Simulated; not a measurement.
## A CdBr2/MgI2 heterostructure: alignment and tunnelling

Aim: the band alignment of CdBr2/MgI2 and what a thin layer of the second crystal passes. The lead is CdBr2 1T layers and the layer set into it MgI2 1T layers, on a common net of side 4.0 Å (+0.0 % and -3.9 % against typed lattice constants near PBE's). Layer spacings come from each crystal relaxed along the normal on that net, and the joins take the mean spacing. The first steps treat the bulk crystals alone.

Program: an electronic-structure code. Level of theory: PBE+D3(BJ) DFT, plane waves, PAW files, in the first sound run; inputs show where later runs differ. Results are calculated unless marked as measured.

## 1. The structure

Symmetry: P-3m1, No. 164, trigonal system. The conventional cell has a = 4.000 Å, b = 4.000 Å, c = 6.880 Å, α = 90.00°, β = 90.00°, γ = 120.00°. I has 3 Mg at 2.84 Å nearest. Mg has 6 I at 2.84 Å nearest. Farther neighbours and most contacts between anions are not listed.

## 2. Relaxing along the normal, strain -0.0385, crystal MgI2 1T layers

The crystal is held to the common net and relaxed along the normal.

Input file input.yaml:

```yaml
crystal:
  lattice:
    - [4.0, 0.0, 0.0]
    - [-2.0, 3.4641016151, 0.0]
    - [0.0, 0.0, 6.88]
  atoms:
    - { symbol: I, position: [0.3333333333, 0.6666666667, 0.0] }
    - { symbol: Mg, position: [0.0, 0.0, 0.2412790698] }
    - { symbol: I, position: [0.6666666667, 0.3333333333, 0.4825581395] }
kpoints:
  mp_grid: { grid: [8, 8, 4] }
scf:
  occupations: { method: fixed }
  max_iter: 120
hamiltonian:
  xc: pbe
  dispersion: d3bj
output: {}
relax:
  f_tol: 0.01
  max_steps: 40
  cell: { fix: [a, b, angles] }
```

Launch:

```bash
$ dft run input.yaml --threads 4 --pin off --max-ram 8192MiB --backend cpu --events-out ev --progress --plain --runs-dir out
```

Numbers of over 12 decimals in the logs are rounded to 6 here.

The log of the run:

```text
Engine: dft, x86_64-unknown-linux-gnu
Pseudopotentials: kind: paw
Pseudopotential: I, paw, valence charge 17, recommended cutoff 420 eV (normal), I.paw
Pseudopotential: Mg, paw, valence charge 10, recommended cutoff 420 eV (normal), Mg.paw
Functional definition: PBE
  parameter kappa = 0.804
  parameter beta = 0.066725
  exchange = pbe_x(kappa = kappa, mu = beta*pi^2/3)
  correlation = pbe_c(beta = beta)
Crystal: 3 atoms, lattice volume = 95.332 Å³
Basis set: ecut = 420 eV, 1883 PW (Γ), exchange–correlation on 54×54×96 points (8 copies of the dense FFT grid, shifted against one another)
Bands: 27, of which v1, the nominal top of the filled ones, is band 22 counted from 1 (21 counted from 0)
Symmetry: 12 space group operations
Space group: P-3m1 (ITA 164), of the structure as read, at distance tolerance 4.6e-5 Å
k-points: 35 of 256
Non-local potential: I, projectors of the file, l = 0: 2, l = 1: 2, l = 2: 2, l = 3: 2
Non-local potential: Mg, projectors of the file, l = 0: 3, l = 1: 2, l = 2: 1
PAW form: soft (Blöchl's): semilocal exchange-correlation on the pseudo side does not see the compensation charge
PAW one-centre angular grid: I, 590 points (default); XC on 64 Gauss nodes
PAW one-centre angular grid: Mg, 110 points (default); XC on 64 Gauss nodes
Initial density: superposition of atomic densities (neutral atoms: chi_scale 0, normalization atom), corrected by the library's trained network
Initial wavefunctions: pseudopotential atomic-orbital guess
Functional: x = pbe(κ = 0.804, μ = 0.219515), c = pbe(β = 0.066725)
SCF iter   1: F=—  HF=-16953.653047 eV  |F-HF|=—  |Δ(HF+E_count)|=         —  Δρ=7.40e-4  dr2=5.21e-4  ethr=1.77e-3  ⟨swp⟩=5.1  Hψ=3620  notcnv=0  defer=92
preconditioner: auto → Resta (q_TF=auto, 2.398 Å⁻¹)  ε∞=3.1  [insulator: Δε(μ)=3.559 eV  Ē_g=10.489 eV  n_scr=22 (ndim 8)  ℏωp=15.2 eV  f_vac=0.085  ε∞_Penn≈3.1]
SCF iter   2: F=—  HF=-16953.652162 eV  |F-HF|=—  |Δ(HF+E_count)|=   8.85e-4  Δρ=5.28e-4  dr2=5.18e-4  ethr=1.18e-6  ⟨swp⟩=3.0  Hψ=2170  notcnv=0  defer=105
SCF iter   3: F=—  HF=-16953.652114 eV  |F-HF|=—  |Δ(HF+E_count)|=   4.87e-5  Δρ=1.89e-4  dr2=3.02e-5  ethr=1.18e-6  ⟨swp⟩=2.0  Hψ=1260  notcnv=0  defer=70
automatic band count: iteration 3 solves 26 bands in place of 27: the levels show a gap, and the empty bands left out lie too high to hold charge; the band table lists the bands solved (type scf.n_extra_bands for more)
SCF iter   4: F=—  HF=-16953.652132 eV  |F-HF|=—  |Δ(HF+E_count)|=   1.88e-5  Δρ=5.96e-5  dr2=2.42e-6  ethr=6.86e-8  ⟨swp⟩=3.0  Hψ=1571  notcnv=0  defer=67
SCF iter   5: F=—  HF=-16953.652136 eV  |F-HF|=—  |Δ(HF+E_count)|=   3.92e-6  Δρ=2.58e-5  dr2=1.18e-6  ethr=5.51e-9  ⟨swp⟩=2.0  Hψ=1505  notcnv=0  defer=69
SCF iter   6: F=-16953.652137 eV  HF=-16953.652137 eV  |F-HF|=4.51e-8  |Δ(HF+E_count)|=   1.10e-7  Δρ=6.12e-6  dr2=6.51e-8  ethr=2.27e-10  ⟨swp⟩=3.7  Hψ=3872  notcnv=0
SCF 1 converged in 6 iterations: F = -16953.652137 eV  dr2 = 6.51e-8
  greatest PAW one-centre occupation: 1.000 electrons in one spin orbital (limit 2), on the Mg atom at site 1 (counted from 0), in its partial waves of l = 0
relax step   1: F+E_penalty+E_count = -16953.65213657 eV  Δ(F+E_penalty+E_count) = +0.000e0 eV  max|allowed force component| = 3.664e-1 eV/Å  Δτ_max = 0.0000 Å  P = +2.550 GPa  Ω = 95.332 Å³  fix = [a, b, alpha, beta, gamma]  reactions: a +2.912, b +2.912 GPa  (6 SCF iters, dr2 threshold 1.00e-7 eV, accepted)
Crystal: 3 atoms, lattice volume = 94.933 Å³
Basis set: ecut = 420 eV, 1859 PW (Γ), exchange–correlation on 54×54×96 points (8 copies of the dense FFT grid, shifted against one another)
Initial density: handed on by an earlier stage of this run
Initial wavefunctions: those handed on with the density
iter 1 solved again at ethr=4.16e-5 eV; its pass at ethr=3.10e-3 eV (dr2=1.83e-2 eV) is discarded
SCF iter   1: F=—  HF=-16953.650929 eV  |F-HF|=—  |Δ(HF+E_count)|=         —  Δρ=5.40e-3  dr2=2.31e-2  ethr=4.16e-5  ⟨swp⟩=2.0  Hψ=4176  notcnv=0  defer=69
automatic band count: iteration 1 solves 26 bands in place of 27: the levels show a gap, and the empty bands left out lie too high to hold charge; the band table lists the bands solved (type scf.n_extra_bands for more)
eigensolver tolerance schedule calibrated: the retry pair's looser diagonalisation under-reported the residual by θ = 0.21 (0.11/decade); ethr = c·dr2/N_el runs at the constant in force after the calibration composes with the one it found (an armed cap, an earlier calibration), c = 8.3e-2
preconditioner: auto → Resta (q_TF=auto, 2.400 Å⁻¹)  ε∞=3.4  [insulator: Δε(μ)=3.300 eV  Ē_g=9.917 eV  n_scr=22 (ndim 8)  ℏωp=15.2 eV  f_vac=0.040  ε∞_Penn≈3.4]
SCF iter   2: F=—  HF=-16953.646453 eV  |F-HF|=—  |Δ(HF+E_count)|=   4.48e-3  Δρ=2.93e-3  dr2=5.06e-3  ethr=4.16e-5  ⟨swp⟩=2.4  Hψ=1164  notcnv=0  defer=70
SCF iter   3: F=—  HF=-16953.645621 eV  |F-HF|=—  |Δ(HF+E_count)|=   8.32e-4  Δρ=5.47e-4  dr2=3.88e-4  ethr=9.49e-6  ⟨swp⟩=2.9  Hψ=1240  notcnv=0  defer=70
SCF iter   4: F=—  HF=-16953.645633 eV  |F-HF|=—  |Δ(HF+E_count)|=   1.24e-5  Δρ=1.56e-4  dr2=2.75e-5  ethr=7.27e-7  ⟨swp⟩=2.0  Hψ=1252  notcnv=0  defer=69
SCF iter   5: F=—  HF=-16953.645645 eV  |F-HF|=—  |Δ(HF+E_count)|=   1.20e-5  Δρ=3.88e-5  dr2=1.36e-6  ethr=5.16e-8  ⟨swp⟩=2.0  Hψ=1294  notcnv=0  defer=68
SCF iter   6: F=-16953.645646 eV  HF=-16953.645646 eV  |F-HF|=1.01e-7  |Δ(HF+E_count)|=   8.54e-7  Δρ=8.77e-6  dr2=6.91e-8  ethr=5.63e-10  ⟨swp⟩=5.0  Hψ=3588  notcnv=0
SCF 2 converged in 6 iterations: F = -16953.645646 eV  dr2 = 6.91e-8
relax step   2: F+E_penalty+E_count = -16953.64564592 eV  Δ(F+E_penalty+E_count) = +6.491e-3 eV  max|allowed force component| = 3.999e-1 eV/Å  Δτ_max = 0.1271 Å  P = +0.558 GPa  Ω = 94.933 Å³  energy of the carried Pulay correction = +3.639e-5 eV  fix = [a, b, alpha, beta, gamma]  (6 SCF iters, dr2 threshold 3.00e-7 eV, rejected (line search))
Crystal: 3 atoms, lattice volume = 95.914 Å³
Basis set: ecut = 420 eV, 1919 PW (Γ), exchange–correlation on 54×54×96 points (8 copies of the dense FFT grid, shifted against one another)
iter 1 solved again at ethr=2.16e-5 eV; its pass at ethr=3.10e-3 eV (dr2=9.49e-3 eV) is discarded
SCF iter   1: F=—  HF=-16953.675066 eV  |F-HF|=—  |Δ(HF+E_count)|=         —  Δρ=3.32e-3  dr2=8.67e-3  ethr=2.16e-5  ⟨swp⟩=2.1  Hψ=4559  notcnv=0  defer=70
automatic band count: iteration 1 solves 26 bands in place of 27: the levels show a gap, and the empty bands left out lie too high to hold charge; the band table lists the bands solved (type scf.n_extra_bands for more)
preconditioner: auto → Resta (q_TF=auto, 2.396 Å⁻¹)  ε∞=3.3  [insulator: Δε(μ)=3.425 eV  Ē_g=10.026 eV  n_scr=22 (ndim 8)  ℏωp=15.2 eV  f_vac=0.074  ε∞_Penn≈3.3]
SCF iter   2: F=—  HF=-16953.673390 eV  |F-HF|=—  |Δ(HF+E_count)|=   1.68e-3  Δρ=1.80e-3  dr2=1.82e-3  ethr=1.97e-5  ⟨swp⟩=2.1  Hψ=1137  notcnv=0  defer=70
SCF iter   3: F=—  HF=-16953.673118 eV  |F-HF|=—  |Δ(HF+E_count)|=   2.73e-4  Δρ=2.95e-4  dr2=1.19e-4  ethr=4.14e-6  ⟨swp⟩=2.1  Hψ=1216  notcnv=0  defer=70
SCF iter   4: F=—  HF=-16953.673132 eV  |F-HF|=—  |Δ(HF+E_count)|=   1.42e-5  Δρ=9.07e-5  dr2=1.10e-5  ethr=2.70e-7  ⟨swp⟩=2.0  Hψ=1190  notcnv=0  defer=66
SCF iter   5: F=—  HF=-16953.673138 eV  |F-HF|=—  |Δ(HF+E_count)|=   5.94e-6  Δρ=2.24e-5  dr2=6.93e-7  ethr=2.49e-8  ⟨swp⟩=2.1  Hψ=1230  notcnv=0  defer=61
SCF iter   6: F=—  HF=-16953.673138 eV  |F-HF|=—  |Δ(HF+E_count)|=   7.12e-8  Δρ=5.02e-6  dr2=1.91e-8  ethr=1.58e-9  ⟨swp⟩=2.0  Hψ=1540  notcnv=0  defer=61
SCF iter   7: F=—  HF=-16953.673138 eV  |F-HF|=—  |Δ(HF+E_count)|=   4.49e-8  Δρ=1.34e-6  dr2=1.77e-9  ethr=4.33e-11  ⟨swp⟩=2.0  Hψ=1680  notcnv=0  defer=61
SCF iter   8: F=—  HF=-16953.673138 eV  |F-HF|=—  |Δ(HF+E_count)|=   3.85e-9  Δρ=5.29e-7  dr2=2.73e-10  ethr=4.03e-12  ⟨swp⟩=2.0  Hψ=1680  notcnv=0  defer=61
SCF iter   9: F=-16953.673138 eV  HF=-16953.673138 eV  |F-HF|=4.00e-11  |Δ(HF+E_count)|=  7.53e-10  Δρ=1.31e-7  dr2=1.60e-11  ethr=1.00e-12  ⟨swp⟩=4.8  Hψ=4321  notcnv=0
SCF 3 converged in 9 iterations: F = -16953.673138 eV  dr2 = 1.60e-11
relax step   3: F+E_penalty+E_count = -16953.67313769 eV  Δ(F+E_penalty+E_count) = -2.100e-2 eV  max|allowed force component| = 1.154e-2 eV/Å  Δτ_max = 0.0506 Å  P = +1.386 GPa  Ω = 95.914 Å³  energy of the carried Pulay correction = -5.279e-5 eV  fix = [a, b, alpha, beta, gamma]  reactions: a +2.065, b +2.065 GPa  (9 SCF iters, accepted)
[...]
relax step   4: F+E_penalty+E_count = -16953.67320384 eV  Δ(F+E_penalty+E_count) = -6.615e-5 eV  max|allowed force component| = 1.364e-3 eV/Å  Δτ_max = 0.0041 Å  P = +1.388 GPa  Ω = 96.092 Å³  energy of the carried Pulay correction = -6.888e-5 eV  fix = [a, b, alpha, beta, gamma]  reactions: a +2.069, b +2.069 GPa  (5 SCF iters, dr2 threshold 8.33e-9 eV, accepted)
Initial wavefunctions: pseudopotential atomic-orbital guess (no wavefunctions were taken with the density)
iter 1 solved again at ethr=5.33e-7 eV; its pass at ethr=3.10e-3 eV (dr2=2.35e-4 eV) is discarded
SCF iter   1: F=—  HF=-16953.670630 eV  |F-HF|=—  |Δ(HF+E_count)|=         —  Δρ=3.22e-4  dr2=2.29e-6  ethr=5.33e-7  ⟨swp⟩=3.0  Hψ=5872  notcnv=0  defer=105
preconditioner: auto → Resta (q_TF=auto, 2.395 Å⁻¹)  ε∞=3.1  [insulator: Δε(μ)=3.441 eV  Ē_g=10.372 eV  n_scr=22 (ndim 8)  ℏωp=15.2 eV  f_vac=0.074  ε∞_Penn≈3.1]
SCF iter   2: F=—  HF=-16953.672581 eV  |F-HF|=—  |Δ(HF+E_count)|=   1.95e-3  Δρ=1.63e-4  dr2=5.38e-7  ethr=5.21e-9  ⟨swp⟩=2.1  Hψ=1338  notcnv=0  defer=104
SCF iter   3: F=—  HF=-16953.673266 eV  |F-HF|=—  |Δ(HF+E_count)|=   6.85e-4  Δρ=1.47e-5  dr2=1.19e-8  ethr=1.22e-9  ⟨swp⟩=2.0  Hψ=1192  notcnv=0  defer=105
SCF iter   4: F=—  HF=-16953.673271 eV  |F-HF|=—  |Δ(HF+E_count)|=   5.42e-6  Δρ=1.21e-6  dr2=1.58e-9  ethr=2.71e-11  ⟨swp⟩=2.0  Hψ=1680  notcnv=0  defer=105
SCF iter   5: F=—  HF=-16953.673271 eV  |F-HF|=—  |Δ(HF+E_count)|=   1.50e-8  Δρ=3.79e-7  dr2=3.25e-10  ethr=3.59e-12  ⟨swp⟩=2.0  Hψ=1157  notcnv=0  defer=105
SCF iter   6: F=-16953.673271 eV  HF=-16953.673271 eV  |F-HF|=4.00e-11  |Δ(HF+E_count)|=  4.22e-10  Δρ=1.01e-7  dr2=1.27e-11  ethr=1.00e-12  ⟨swp⟩=5.0  Hψ=4368  notcnv=0
SCF 5 converged in 6 iterations: F = -16953.673271 eV  dr2 = 1.27e-11
relax step   5: F+E_penalty+E_count = -16953.67327101 eV  Δ(F+E_penalty+E_count) = -6.717e-5 eV  max|allowed force component| = 1.355e-3 eV/Å  Δτ_max = 0.0000 Å  P = +1.387 GPa  Ω = 96.092 Å³  fix = [a, b, alpha, beta, gamma]  reactions: a +2.069, b +2.069 GPa  stress off target by 2.45e-2 GPa on what of the cell is left free  SCF on the basis re-selected at this cell (its energy is not comparable with the rows above)  (6 SCF iters)
basis re-selected at this cell: Δ(F+E_penalty+E_count) = -6.717e-5 eV, ΔP = -0.000 GPa vs the last step (what re-selecting the basis moved, of the pressure what is left beyond the Pulay correction that the steps carried, after the strain that the cell walked since its last selection, with what the two solves' SCF thresholds leave and, on support functions, any second-order correction that the steps lacked; it is no m [...]
SCF converged after 6 iterations
Free energy (F): -16953.673271 eV
Harris-Foulkes:  -16953.673271 eV  (|F-HF|=4.00e-11)
Internal energy: -16953.673271 eV  (E = F + TS)
E sigma→0 (E₀):  -16953.673271 eV
Fermi energy:    5.829612 eV
--- Per-component energies (eV) ---
  E_band       = -1092.295099
  E_kinetic    = 455.457860
  E_local      = -5641.218792  (includes V_loc(G=0)·N_el)
  E_nonlocal   = -85.583018
  E_hartree    = 2669.110311
  E_xc         = -286.040097
  E_vxc        = -295.881025  (∫ρ·V_xc dr)
  E_paw        = -9926.080275  (= ΣΔE_a)
  E_vpaw       = -863.290763  (= ΣTr[D̂ρ^β])
  E_aug_tail   = -0.000038  (compensation charges beyond the density's cutoff)
  E_ewald      = -4138.324802
  E_disp       = -0.994419  (pairwise vdW)
  E_smearing   = -0.000000  (= −TS)
  E_closure    = -0.000000  (closes the sum)
  Σ components = -16953.673271   (vs F -16953.673271, Δ=0.00e0)
--- Forces (eV/Å), atoms counted from 1 ---
  atom   1  I      0.00000000     0.00000000     0.00135457
  atom   2  Mg     0.00000000     0.00000000     0.00000000
  atom   3  I     -0.00000000    -0.00000000    -0.00135457
  max |Σ_I F_I| component: 1.16e-18 eV/Å
--- Stress (GPa, compression-positive) ---
        2.068684      -0.000000      -0.000000
        0.000000       2.068684       0.000000
       -0.000000       0.000000       0.024507
  P = ⅓ Tr σ = 1.3873 GPa (13.873 kbar)
--- Relaxed structure (4 steps of the walk, 3 accepted, 1 SCFs on fresh bases) ---
  F+E_penalty+E_count = -16953.67327101 eV   max|allowed force component| = 1.355e-3 eV/Å   (the final SCF, on the basis selected at the relaxed cell)
  cell:  # Å, volume = 96.0916 Å³
    - [4.000000, 0, 0]
    - [-2.000000, 3.464102, 0]
    - [0, 0, 6.934817]
  atoms:
    - { symbol: I, position: [0.333333, 0.666667, -0.00675908] }
    - { symbol: Mg, position: [0, 0, 0.241279] }
    - { symbol: I, position: [0.666667, 0.333333, 0.489317] }
```

Wall time 4.9 s (4 threads of Intel Xeon 6975P-C (Granite Rapids), shared host); peak memory 0.47 GiB; 16 s of CPU time.

Step by step:

| step | energy less that of the first step (eV) | largest force component (eV/Å) | pressure (GPa) | volume (Å³) |
| --- | --- | --- | --- | --- |
| 1 | 0.0000 | 0.3664 | 2.55 | 95.33 |
| 2 | 0.0065 | 0.3999 | 0.56 | 94.93 |
| 3 | -0.0210 | 0.0115 | 1.39 | 95.91 |
| 4 | -0.0211 | 0.0014 | 1.39 | 96.09 |
| 5* | -0.0211 | 0.0014 | 1.39 | 96.09 |

Relaxation steps marked * repeat the geometry before them on a plane-wave basis chosen anew for their cell, so energy and pressure can jump there. Relaxation step 2 was tried and not accepted.

Forces are held to the 12 operations that the run works with; a distortion that breaks them can't arise in this run.

```csv
"conventional cell, symmetrised",before,after,change
a (Å),4.000,4.000,-0.0 %
b (Å),4.000,4.000,-0.0 %
c (Å),6.880,6.935,+0.8 %
volume (Å³/atom),31.78,32.03,+0.8 %
```

The atoms that moved most (Å, as changes of fractional coordinates times the final cell):

| atom | dx | dy | dz | length |
| --- | --- | --- | --- | --- |
| I1 | 0.000 | 0.000 | -0.047 | 0.047 |
| I3 | 0.000 | 0.000 | 0.047 | 0.047 |

The relaxed structure:

```xyz
3
Lattice="4.0000 0.0000 0.0000 -2.0000 3.4641 0.0000 0.0000 0.0000 6.9348" Properties=species:S:1:pos:R:3 pbc="T T T"
I     0.0000    2.3094   -0.0469
Mg    0.0000    0.0000    1.6732
I     2.0000    1.1547    3.3933
```

This step gave:

* free energy: -16953.6733 eV
* Fermi energy: 5.830 eV
* pressure: 1.387 GPa

The relaxation ends with a largest force component of 0.0014 eV/Å.

## 3. Band edges, strain -0.0385, crystal MgI2 1T layers

This step: PBE DFT, plane waves, PAW files.

The band edges of this cell are searched, off the mesh as well.

Input file input.yaml:

```yaml
crystal:
  lattice:
    - [4.0, 0.0, 0.0]
    - [-2.0, 3.4641016151, 0.0]
    - [0.0, 0.0, 6.9348166245]
  atoms:
    - { symbol: I, position: [0.3333333333, 0.6666666667, -0.0067590823] }
    - { symbol: Mg, position: [0.0, 0.0, 0.2412790698] }
    - { symbol: I, position: [0.6666666667, 0.3333333333, 0.4893172218] }
kpoints:
  mp_grid: { grid: [8, 8, 4] }
  band_path: { path: [VBM, CBM], npoints: 24 }
scf:
  occupations: { method: fixed }
  max_iter: 120
hamiltonian:
  xc: pbe
output:
  eigenvalues: true
checkpoint:
  write: MgI2.run
  compress: false
  write_wavefunctions: false
```

The log of the run:

```text
[...]
Crystal: 3 atoms, lattice volume = 96.092 Å³
Basis set: ecut = 420 eV, 1919 PW (Γ)
Bands: 27, of which v1, the nominal top of the filled ones, is band 22 counted from 1 (21 counted from 0)
Symmetry: 12 space group operations
[...]
k-points: 35 of 256
[...]
SCF iter   1: F=—  HF=-16952.679928 eV  |F-HF|=—  |Δ(HF+E_count)|=         —  Δρ=7.77e-4  dr2=8.37e-4  ethr=1.77e-3  ⟨swp⟩=5.1  Hψ=3620  notcnv=0  defer=93
[...]
SCF iter   6: F=-16952.678862 eV  HF=-16952.678862 eV  |F-HF|=9.24e-8  |Δ(HF+E_count)|=   5.64e-7  Δρ=6.22e-6  dr2=6.48e-8  ethr=2.27e-10  ⟨swp⟩=8.7  Hψ=5023  notcnv=0
SCF 1 converged in 6 iterations: F = -16952.678862 eV  dr2 = 6.48e-8
[...]
NSCF: frozen V_eff on 34 k-points
[...]
SCF converged after 6 iterations
Free energy (F): -16952.678862 eV
[...]
Internal energy: -16952.678862 eV  (E = F + TS)
E sigma→0 (E₀):  -16952.678862 eV
Fermi energy:    5.829498 eV
[...]
--- Band table (eV; the first three rows and the last of 35) ---
  k-point 0: bands = [... 18 lower, 5.4602, 5.4804, 5.8295, 5.8295, 9.6913, 10.7831, 12.7753, 12.7753, ... 1 higher]
  k-point 1: bands = [... 18 lower, 5.5027, 5.5027, 5.7845, 5.7845, 10.3056, 10.8390, 12.6795, 12.6795, ... 1 higher]
  k-point 2: bands = [... 18 lower, 5.5676, 5.5676, 5.7170, 5.7170, 10.8374, 10.8686, 12.5997, 12.5997, ... 1 higher]
  k-point 34: bands = [... 18 lower, 3.0778, 3.4653, 4.9257, 4.9805, 10.3136, 11.1473, 11.3982, 12.9741, ... 1 higher]
```

The job ended after 4.4 s (4 threads; peak memory 0.43 GiB).

Numbers from this step:

- free energy: -16952.6789 eV
- Fermi energy: 5.829 eV
- gap on the k-mesh: 3.441 eV
- gap on path: 3.395 eV, by band count; negative where bands overlap
- edge places on path: 0, 0.9091 1/A along the path

Electronic bands along the path, in eV, zero at the Fermi level (highest filled level under fixed occupations); v1 is the highest filled band, c1 the lowest empty one:

```
  point     v4     v3     v2     v1    c1    c2    c3    c4
    VBM  -0.37  -0.35   0.00   0.00  3.86  4.95  6.95  6.95
halfway  -1.79  -0.90  -0.66  -0.28  4.45  5.59  6.46  7.25
    CBM  -1.72  -1.28  -1.07  -0.73  3.39  4.95  5.54  5.99
```

The searched edges give 3.39 eV, under the 3.44 eV of the mesh, which misses an edge.

(Continued in part 2 of 3.)

[Logs are printed without paths, hosts, clocks, repeated set-up lines and the standing remarks that a program may print on its own settings, such as how far it seeks lower states.]

[Hosts, paths, dates, database ids (printed as entryN), source tags and the programs' standing remarks are cut or masked in the printed files.]
